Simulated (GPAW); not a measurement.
## A Na chain with one bond drawn out by 0.6 Å: converging a transmission

How do the numerical settings move the conductance of a Na chain with one bond drawn out by 0.6 Å?

Main program and level: GPAW 26.7.0; GPAW LCAO, PAW setups; Landauer transmission from Green's functions with principal layers (ASE), zero bias.

## Step 1: The structure

The cell holds 12 atoms: 12 Na. Its edges and angles: a = 9.000 Å, b = 9.000 Å, c = 40.200 Å, α = 90.0°, β = 90.0°, γ = 90.0°. Regions: left lead, 6 atoms (6 Na); right lead, 6 atoms (6 Na). Vacuum lies along a and b. The structure is stacked along c, and the current runs across the ab planes.

## Step 2: The reference run

All settings start at ordinary values; they are then varied in turn, with meshes following the cell where its length changes.

run.py reads:

```python
import json
import numpy as np
from ase import Atoms
from ase.transport.calculators import TransportCalculator
from gpaw import GPAW, FermiDirac
from gpaw.lcao.tools import get_lcao_hamiltonian
from scipy.linalg import eigh

# The junction with lead layers at both ends, along the third cell vector
device = Atoms(
    ['Na', 'Na', 'Na', 'Na', 'Na', 'Na', 'Na', 'Na', 'Na', 'Na', 'Na', 'Na'],
    positions=[
        [4.50000, 4.50000, 1.65000],
        [4.50000, 4.50000, 4.95000],
        [4.50000, 4.50000, 8.25000],
        [4.50000, 4.50000, 11.55000],
        [4.50000, 4.50000, 14.85000],
        [4.50000, 4.50000, 18.15000],
        [4.50000, 4.50000, 22.05000],
        [4.50000, 4.50000, 25.35000],
        [4.50000, 4.50000, 28.65000],
        [4.50000, 4.50000, 31.95000],
        [4.50000, 4.50000, 35.25000],
        [4.50000, 4.50000, 38.55000]],
    cell=[[9.0, 0.0, 0.0], [0.0, 9.0, 0.0], [0.0, 0.0, 40.2]],
    pbc=True)

# One principal layer of the lead: the first 4 atoms of the device
lead = Atoms(
    ['Na', 'Na', 'Na', 'Na'],
    positions=[
        [4.50000, 4.50000, 1.65000],
        [4.50000, 4.50000, 4.95000],
        [4.50000, 4.50000, 8.25000],
        [4.50000, 4.50000, 11.55000]],
    cell=[[9.0, 0.0, 0.0], [0.0, 9.0, 0.0], [0.0, 0.0, 13.2]],
    pbc=True)

settings = dict(mode='lcao', basis='dzp', xc='LDA', h=0.2,
                occupations=FermiDirac(0.1), maxiter=250,
                mixer=dict(beta=0.1, nmaxold=8, weight=100.0),
                convergence=dict(density=0.0001))
energies = np.arange(-2, 2 + 1e-9, 0.05)
eta = 0.0001
n1, n2 = 1, 1
# k and -k transmit alike, so half of the mesh across the current serves
mesh = [(i, j) for i in range(n1) for j in range(n2) if (i, j) <= (-i % n1, -j % n2)]
weights = np.array([1 if (i, j) == (-i % n1, -j % n2) else 2 for i, j in mesh]) / (n1 * n2)

# [... helper functions left out ...]
fermi_lead = ground_state(lead, (1, 1, 9), 'lead.txt')
fermi_device = ground_state(device, (1, 1, 2), 'device.txt')
# [... loop over the mesh left out, but for ...]
        # Shift the lead onto the potential of the device's first layer
        shift = ((H[:, 0, 0] - H0[:, 0, 0]) / S0[0, 0]).real.mean()
# [...]
kT = 8.617333e-5 * 200
bias = [0.1, 0.2, 0.5, 1.0, 1.5, 2.0]
# [... integrals and printing left out ...]
```

On the command line:

```sh
> OMP_NUM_THREADS=1 OPENBLAS_NUM_THREADS=1 python run.py
```

Output:

```text
basis functions: device 204, principal layer 68
Fermi level: lead -2.6222 eV, device -2.6223 eV; lead shifted by 0.0011 eV
largest coupling past the next layer 2.46e-11 eV, largest misfit of the first layer 0.008 eV
  E-E_F (eV)   T (one spin)  [channel counts left out]
    -2.000    6.6259e-10
    -1.950    6.5977e-10
    -1.900    6.5678e-10
    -1.850    6.5360e-10
    -1.800    6.5020e-10
    -1.750    6.4654e-10
    -1.700    6.4258e-10
    -1.650    6.3825e-10
    -1.600    6.3347e-10
    -1.550    6.2815e-10
    -1.500    6.2212e-10
    -1.450    6.1520e-10
    -1.400    6.0707e-10
    -1.350    5.9731e-10
    -1.300    5.8523e-10
    -1.250    5.6975e-10
[...]
1.650    9.9844e-01
     1.700    9.9793e-01
     1.750    9.9684e-01
     1.800    9.9495e-01
     1.850    2.2056e+00
     1.900    2.5189e+00
     1.950    2.6639e+00
     2.000    2.7313e+00
conductance at 200 K: 0.95754 G0 a cell; thermopower -0.1351 uV/K
current from the zero-bias T(E) at 0.1 V: 7.4179 uA
current from the zero-bias T(E) at 0.2 V: 14.829 uA
current from the zero-bias T(E) at 0.5 V: 36.955 uA
current from the zero-bias T(E) at 1.0 V: 73.117 uA
current from the zero-bias T(E) at 1.5 V: 106.66 uA
current from the zero-bias T(E) at 2.0 V: 127.44 uA
```

Wall time 55 s (1 thread of Arm Neoverse V2, shared host); peak memory 1.4 GiB.

Numbers from this step:

```
conductance                                    : 0.9575 G₀
largest coupling past the next principal layer : 2.46e-11 eV
largest misfit of the first principal layer    : 0.007574 eV
shift that aligns the lead                     : 0.001087 eV
basis functions of the junction                : 204
basis functions of a principal layer           : 68
transmission at the Fermi level (one spin)     : 0.9578
```

One spin. Table of transmission, zone mean by energy, zero at the Fermi level:

```csv
energy (eV),"transmission, zone mean"
-2.00,6.6e-10
-1.85,6.5e-10
-1.70,6.4e-10
-1.60,6.3e-10
-1.45,6.2e-10
-1.30,5.9e-10
-1.15,5.2e-10
-1.05,4.1e-10
-0.90,2.5e-9
-0.75,0.567
-0.60,0.818
-0.50,0.870
-0.35,0.915
-0.20,0.943
-0.05,0.956
0.00,0.958
0.05,0.959
0.20,0.959
0.35,0.960
0.50,0.965
0.60,0.969
0.75,0.976
0.90,0.983
1.05,0.988
1.15,0.991
1.30,0.994
1.45,0.997
1.60,0.999
1.70,0.998
1.85,2.21
2.00,2.73
```

Not self-consistent under bias; the bias window is split evenly. Current through one cell, from the zero-bias transmission against bias:

```csv
bias (V),"current through one cell, from the zero-bias transmission (μA)"
0.100,7.42
0.200,14.8
0.500,37.0
1.000,73.1
1.500,107
2.000,127
```

Couplings past the next layer reach 2.5e-11 eV, small enough to drop; the matrix elements of the cell's first layer differ from the bulk lead's by up to 0.0076 eV. That layer keeps its own values in the calculation, and only beyond it is the lead taken as perfect. The Fermi levels of lead and junction count from different zeros of potential, one for each periodic cell; with both set to zero, the small remaining shift is what aligns them. By hand: G = 0.9575 × 77.48 μS = 74.2 μS, a resistance of 13.5 kΩ; at 0.1 V a linear junction would pass 7.42 μA, and the integral over the bias window gives 7.42 μA.

## Step 3: Varying the k-points along the lead: lead_nz = 2

The lead's own mesh along the current sets its density and potential; where the lead is aligned to the junction's end layer, a rigid shift drops out.

Changes to run.py since step 2:

```diff
@@ -50,3 +50,3 @@
 # [... helper functions left out ...]
-fermi_lead = ground_state(lead, (1, 1, 9), 'lead.txt')
+fermi_lead = ground_state(lead, (1, 1, 2), 'lead.txt')
 fermi_device = ground_state(device, (1, 1, 2), 'device.txt')
```

Output:

```text
basis functions: device 204, principal layer 68
Fermi level: lead -2.6142 eV, device -2.6223 eV; lead shifted by -0.0069 eV
largest coupling past the next layer 2.46e-11 eV, largest misfit of the first layer 0.024 eV
  E-E_F (eV)   T (one spin)  [channel counts left out]
    -2.000    6.6717e-10
    -1.950    6.6438e-10
    -1.900    6.6143e-10
    -1.850    6.5827e-10
    -1.800    6.5490e-10
    -1.750    6.5126e-10
    -1.700    6.4732e-10
    -1.650    6.4302e-10
    -1.600    6.3826e-10
    -1.550    6.3295e-10
    -1.500    6.2694e-10
    -1.450    6.2002e-10
    -1.400    6.1189e-10
    -1.350    6.0212e-10
    -1.300    5.9003e-10
    -1.250    5.7453e-10
[...]
1.650    9.9847e-01
     1.700    9.9799e-01
     1.750    9.9693e-01
     1.800    9.9505e-01
     1.850    2.2234e+00
     1.900    2.5367e+00
     1.950    2.6522e+00
     2.000    2.7193e+00
conductance at 200 K: 0.95741 G0 a cell; thermopower -0.1384 uV/K
current from the zero-bias T(E) at 0.1 V: 7.4169 uA
current from the zero-bias T(E) at 0.2 V: 14.827 uA
current from the zero-bias T(E) at 0.5 V: 36.954 uA
current from the zero-bias T(E) at 1.0 V: 73.118 uA
current from the zero-bias T(E) at 1.5 V: 106.67 uA
current from the zero-bias T(E) at 2.0 V: 127.44 uA
```

The job ended after 52 s (1 thread; peak memory 1.4 GiB).

This step gave:

| Quantity | Value |
| --- | --- |
| conductance | 0.9574 G₀ |
| largest misfit of the first principal layer | 0.02426 eV |
| shift that aligns the lead | -0.006863 eV |
| transmission at the Fermi level (one spin) | 0.9576 |

One spin. Table of transmission, zone mean by energy, zero at the Fermi level:

```csv
energy (eV),"transmission, zone mean"
-2.000,6.7e-10
-1.800,6.5e-10
-1.600,6.4e-10
-1.400,6.1e-10
-1.200,5.5e-10
-1.000,2.9e-10
-0.800,0.239
-0.600,0.818
-0.400,0.902
-0.200,0.943
0.000,0.958
0.200,0.959
0.400,0.961
0.600,0.969
0.800,0.979
1.000,0.986
1.200,0.992
1.400,0.996
1.600,0.999
1.800,0.995
2.000,2.72
```

Not self-consistent under bias; the bias window is split evenly. Current through one cell, from the zero-bias transmission against bias:

```csv
bias (V),"current through one cell, from the zero-bias transmission (μA)"
0.100,7.42
0.200,14.8
0.500,37.0
1.000,73.1
1.500,107
2.000,127
```

The conductance equals that of the base run to 0.2 %.

## Step 4: K-points along the lead: lead_nz = 4

Changes to run.py since step 3:

```diff
@@ -50,3 +50,3 @@
 # [... helper functions left out ...]
-fermi_lead = ground_state(lead, (1, 1, 2), 'lead.txt')
+fermi_lead = ground_state(lead, (1, 1, 4), 'lead.txt')
 fermi_device = ground_state(device, (1, 1, 2), 'device.txt')
```

Output:

```text
basis functions: device 204, principal layer 68
Fermi level: lead -2.6233 eV, device -2.6223 eV; lead shifted by -0.0027 eV
largest coupling past the next layer 2.46e-11 eV, largest misfit of the first layer 0.008 eV
  E-E_F (eV)   T (one spin)  [channel counts left out]
    -2.000    6.6192e-10
    -1.950    6.5912e-10
    -1.900    6.5614e-10
    -1.850    6.5297e-10
    -1.800    6.4957e-10
    -1.750    6.4592e-10
    -1.700    6.4196e-10
    -1.650    6.3764e-10
    -1.600    6.3288e-10
    -1.550    6.2756e-10
    -1.500    6.2155e-10
    -1.450    6.1463e-10
    -1.400    6.0652e-10
    -1.350    5.9677e-10
    -1.300    5.8471e-10
    -1.250    5.6925e-10
[...]
1.650    9.9844e-01
     1.700    9.9793e-01
     1.750    9.9685e-01
     1.800    9.9496e-01
     1.850    2.2088e+00
     1.900    2.5221e+00
     1.950    2.6619e+00
     2.000    2.7293e+00
conductance at 200 K: 0.95752 G0 a cell; thermopower -0.1363 uV/K
current from the zero-bias T(E) at 0.1 V: 7.4178 uA
current from the zero-bias T(E) at 0.2 V: 14.829 uA
current from the zero-bias T(E) at 0.5 V: 36.955 uA
current from the zero-bias T(E) at 1.0 V: 73.117 uA
current from the zero-bias T(E) at 1.5 V: 106.67 uA
current from the zero-bias T(E) at 2.0 V: 127.44 uA
```

Elapsed: 55 s, on 1 thread; peak memory 1.4 GiB.

Numbers from this step:

```yaml
conductance: 0.9575 G₀
largest_misfit_of_the_first_principal_layer: 0.008057 eV
shift_that_aligns_the_lead: -0.002666 eV
transmission_at_the_fermi_level_one_spin: 0.9578
```

One spin. Transmission, zone mean against energy, zero at the Fermi level:

```csv
energy (eV),"transmission, zone mean"
-2.000,6.6e-10
-1.800,6.5e-10
-1.600,6.3e-10
-1.400,6.1e-10
-1.200,5.5e-10
-1.000,2.8e-10
-0.800,0.239
-0.600,0.818
-0.400,0.902
-0.200,0.943
0.000,0.958
0.200,0.959
0.400,0.961
0.600,0.969
0.800,0.979
1.000,0.986
1.200,0.992
1.400,0.996
1.600,0.999
1.800,0.995
2.000,2.73
```

Not self-consistent under bias; the bias window is split evenly. Table of current through one cell, from the zero-bias transmission by bias:

```csv
bias (V),"current through one cell, from the zero-bias transmission (μA)"
0.100,7.42
0.200,14.8
0.500,37.0
1.000,73.1
1.500,107
2.000,127
```

The conductance equals that of the base run to 0.2 %.

## Step 5: K-points along the lead: lead_nz = 8

Changes to run.py since step 4:

```diff
@@ -50,3 +50,3 @@
 # [... helper functions left out ...]
-fermi_lead = ground_state(lead, (1, 1, 4), 'lead.txt')
+fermi_lead = ground_state(lead, (1, 1, 8), 'lead.txt')
 fermi_device = ground_state(device, (1, 1, 2), 'device.txt')
```

Output:

```text
basis functions: device 204, principal layer 68
Fermi level: lead -2.6222 eV, device -2.6223 eV; lead shifted by 0.0010 eV
largest coupling past the next layer 2.46e-11 eV, largest misfit of the first layer 0.008 eV
  E-E_F (eV)   T (one spin)  [channel counts left out]
    -2.000    6.6254e-10
    -1.950    6.5972e-10
    -1.900    6.5674e-10
[...]
1.950    2.6638e+00
     2.000    2.7312e+00
conductance at 200 K: 0.95754 G0 a cell; thermopower -0.1352 uV/K
current from the zero-bias T(E) at 0.1 V: 7.4179 uA
current from the zero-bias T(E) at 0.2 V: 14.829 uA
current from the zero-bias T(E) at 0.5 V: 36.955 uA
current from the zero-bias T(E) at 1.0 V: 73.117 uA
current from the zero-bias T(E) at 1.5 V: 106.66 uA
current from the zero-bias T(E) at 2.0 V: 127.44 uA
```

It took 58 s on 1 thread; peak memory 1.4 GiB.

One spin. The transmission, zone mean by energy, zero at the Fermi level:

(Unchanged from step 4.)

The conductance equals that of the base run to 0.2 %.

## Step 6: Varying the k-points along the lead: lead_nz = 30

Changes to run.py since step 5:

```diff
@@ -50,3 +50,3 @@
 # [... helper functions left out ...]
-fermi_lead = ground_state(lead, (1, 1, 8), 'lead.txt')
+fermi_lead = ground_state(lead, (1, 1, 30), 'lead.txt')
 fermi_device = ground_state(device, (1, 1, 2), 'device.txt')
```

Output:

```text
basis functions: device 204, principal layer 68
Fermi level: lead -2.6222 eV, device -2.6223 eV; lead shifted by 0.0011 eV
largest coupling past the next layer 2.46e-11 eV, largest misfit of the first layer 0.008 eV
  E-E_F (eV)   T (one spin)  [channel counts left out]
    -2.000    6.6263e-10
    -1.950    6.5982e-10
    -1.900    6.5683e-10
[...]
1.950    2.6639e+00
     2.000    2.7313e+00
conductance at 200 K: 0.95754 G0 a cell; thermopower -0.1351 uV/K
current from the zero-bias T(E) at 0.1 V: 7.4179 uA
current from the zero-bias T(E) at 0.2 V: 14.829 uA
current from the zero-bias T(E) at 0.5 V: 36.955 uA
current from the zero-bias T(E) at 1.0 V: 73.117 uA
current from the zero-bias T(E) at 1.5 V: 106.66 uA
current from the zero-bias T(E) at 2.0 V: 127.44 uA
```

The job ended after 72 s (1 thread; peak memory 1.4 GiB).

One spin. The transmission, zone mean by energy, zero at the Fermi level:

energy (eV), transmission, zone mean and a bar:
```
    -2.00       0.00 
    -1.85       0.00 
    -1.70       0.00 
    -1.60       0.00 
    -1.45       0.00 
    -1.30       0.00 
    -1.15       0.00 
    -1.05       0.00 
    -0.90       0.00 
    -0.75       0.57 ######
    -0.60       0.82 #########
    -0.50       0.87 ##########
    -0.35       0.91 ##########
    -0.20       0.94 ##########
    -0.05       0.96 ###########
     0.00       0.96 ###########
     0.05       0.96 ###########
     0.20       0.96 ###########
     0.35       0.96 ###########
     0.50       0.96 ###########
     0.60       0.97 ###########
     0.75       0.98 ###########
     0.90       0.98 ###########
     1.05       0.99 ###########
     1.15       0.99 ###########
     1.30       0.99 ###########
     1.45       1.00 ###########
     1.60       1.00 ###########
     1.70       1.00 ###########
     1.85       2.21 ########################
     2.00       2.73 ##############################
```

The conductance equals that of the base run to 0.2 %.

## Step 7: Convergence in the k-points along the lead

The runs and the base run on one axis.

This step: convergence of the conductance (GPAW 26.7.0).

The conductance stays at 0.958 G₀ for k-points along the lead from 2 to 30.

## Step 8: Varying the smearing: width = 0.01

Smearing helps the SCF of a metal converge, but it blurs occupations at band edges near the Fermi level.

This step: GPAW LCAO, PAW setups; Landauer transmission from Green's functions with principal layers (ASE), zero bias (GPAW 26.7.0).

Changes to run.py since step 6:

```diff
@@ -39,3 +39,3 @@
 settings = dict(mode='lcao', basis='dzp', xc='LDA', h=0.2,
-                occupations=FermiDirac(0.1), maxiter=250,
+                occupations=FermiDirac(0.01), maxiter=250,
                 mixer=dict(beta=0.1, nmaxold=8, weight=100.0),
@@ -50,3 +50,3 @@
 # [... helper functions left out ...]
-fermi_lead = ground_state(lead, (1, 1, 30), 'lead.txt')
+fermi_lead = ground_state(lead, (1, 1, 9), 'lead.txt')
 fermi_device = ground_state(device, (1, 1, 2), 'device.txt')
```

Output:

```text
basis functions: device 204, principal layer 68
Fermi level: lead -2.6316 eV, device -2.6315 eV; lead shifted by 0.0013 eV
largest coupling past the next layer 2.46e-11 eV, largest misfit of the first layer 0.019 eV
  E-E_F (eV)   T (one spin)  [channel counts left out]
    -2.000    7.3978e-10
    -1.950    7.3721e-10
    -1.900    7.3447e-10
    -1.850    7.3152e-10
    -1.800    7.2834e-10
    -1.750    7.2490e-10
    -1.700    7.2114e-10
    -1.650    7.1701e-10
    -1.600    7.1241e-10
    -1.550    7.0726e-10
    -1.500    7.0140e-10
    -1.450    6.9463e-10
    -1.400    6.8666e-10
    -1.350    6.7708e-10
    -1.300    6.6526e-10
    -1.250    6.5019e-10
[...]
1.650    9.9829e-01
     1.700    9.9752e-01
     1.750    9.9616e-01
     1.800    9.9413e-01
     1.850    2.1174e+00
     1.900    2.4832e+00
     1.950    2.6479e+00
     2.000    2.7305e+00
conductance at 200 K: 0.98449 G0 a cell; thermopower -0.08633 uV/K
current from the zero-bias T(E) at 0.1 V: 7.6244 uA
current from the zero-bias T(E) at 0.2 V: 15.228 uA
current from the zero-bias T(E) at 0.5 V: 37.695 uA
current from the zero-bias T(E) at 1.0 V: 73.578 uA
current from the zero-bias T(E) at 1.5 V: 106.84 uA
current from the zero-bias T(E) at 2.0 V: 127.23 uA
```

Wall time 62 s (1 thread); peak memory 1.4 GiB.

This step gave:

| Quantity | Value |
| --- | --- |
| conductance | 0.9845 G₀ |
| largest misfit of the first principal layer | 0.01921 eV |
| shift that aligns the lead | 0.001293 eV |
| transmission at the Fermi level (one spin) | 0.9852 |

One spin. Table of transmission, zone mean by energy, zero at the Fermi level:

```csv
energy (eV),"transmission, zone mean"
-2.000,7.4e-10
-1.800,7.3e-10
-1.600,7.1e-10
-1.400,6.9e-10
-1.200,6.3e-10
-1.000,3.9e-10
-0.800,0.121
-0.600,0.824
-0.400,0.884
-0.200,0.954
0.000,0.985
0.200,0.972
0.400,0.954
0.600,0.965
0.800,0.981
1.000,0.987
1.200,0.990
1.400,0.995
1.600,0.999
1.800,0.994
2.000,2.73
```

Not self-consistent under bias; the bias window is split evenly. Current through one cell, from the zero-bias transmission against bias:

```csv
bias (V),"current through one cell, from the zero-bias transmission (μA)"
0.100,7.62
0.200,15.2
0.500,37.7
1.000,73.6
1.500,107
2.000,127
```

The conductance, 0.984 G₀, lies 2.8 % above that of the base run.

## Step 9: Smearing: width = 0.03

Changes to run.py since step 8:

```diff
@@ -39,3 +39,3 @@
 settings = dict(mode='lcao', basis='dzp', xc='LDA', h=0.2,
-                occupations=FermiDirac(0.01), maxiter=250,
+                occupations=FermiDirac(0.03), maxiter=250,
                 mixer=dict(beta=0.1, nmaxold=8, weight=100.0),
```

Output:

```text
basis functions: device 204, principal layer 68
Fermi level: lead -2.6315 eV, device -2.6316 eV; lead shifted by 0.0010 eV
largest coupling past the next layer 2.46e-11 eV, largest misfit of the first layer 0.013 eV
  E-E_F (eV)   T (one spin)  [channel counts left out]
    -2.000    6.9383e-10
    -1.950    6.9111e-10
    -1.900    6.8823e-10
    -1.850    6.8514e-10
    -1.800    6.8184e-10
    -1.750    6.7828e-10
    -1.700    6.7441e-10
    -1.650    6.7018e-10
    -1.600    6.6551e-10
    -1.550    6.6030e-10
    -1.500    6.5440e-10
    -1.450    6.4762e-10
    -1.400    6.3968e-10
    -1.350    6.3017e-10
    -1.300    6.1846e-10
    -1.250    6.0356e-10
[...]
1.650    9.9843e-01
     1.700    9.9788e-01
     1.750    9.9676e-01
     1.800    9.9493e-01
     1.850    2.0954e+00
     1.900    2.4719e+00
     1.950    2.6412e+00
     2.000    2.7230e+00
conductance at 200 K: 0.97062 G0 a cell; thermopower -0.1261 uV/K
current from the zero-bias T(E) at 0.1 V: 7.5177 uA
current from the zero-bias T(E) at 0.2 V: 15.02 uA
current from the zero-bias T(E) at 0.5 V: 37.283 uA
current from the zero-bias T(E) at 1.0 V: 73.232 uA
current from the zero-bias T(E) at 1.5 V: 106.42 uA
current from the zero-bias T(E) at 2.0 V: 126.78 uA
```

Elapsed: 61 s, on 1 thread; peak memory 1.4 GiB.

Numbers from this step:

```
conductance                                 : 0.9706 G₀
largest misfit of the first principal layer : 0.01278 eV
shift that aligns the lead                  : 9.83e-4 eV
transmission at the Fermi level (one spin)  : 0.9712
```

One spin. Transmission, zone mean against energy, zero at the Fermi level:

```csv
energy (eV),"transmission, zone mean"
-2.00,6.9e-10
-1.85,6.9e-10
-1.70,6.7e-10
-1.60,6.7e-10
-1.45,6.5e-10
-1.30,6.2e-10
-1.15,5.6e-10
-1.05,4.5e-10
-0.90,1.1e-9
-0.75,0.521
-0.60,0.814
-0.50,0.863
-0.35,0.904
-0.20,0.946
-0.05,0.969
0.00,0.971
0.05,0.971
0.20,0.964
0.35,0.957
0.50,0.960
0.60,0.967
0.75,0.977
0.90,0.984
1.05,0.988
1.15,0.990
1.30,0.993
1.45,0.997
1.60,0.999
1.70,0.998
1.85,2.10
2.00,2.72
```

Not self-consistent under bias; the bias window is split evenly. Current through one cell, from the zero-bias transmission against bias:

```csv
bias (V),"current through one cell, from the zero-bias transmission (μA)"
0.100,7.52
0.200,15.0
0.500,37.3
1.000,73.2
1.500,106
2.000,127
```

The conductance, 0.971 G₀, lies 1.4 % above that of the base run.

(Continued in part 2 of 3.)

[Logs are printed without paths, hosts, clocks, repeated set-up lines and the standing remarks that a program may print on its own settings, such as how far it seeks lower states.]

[Hosts, paths, dates, database ids (printed as entryN), source tags and the programs' standing remarks are cut or masked in the printed files.]
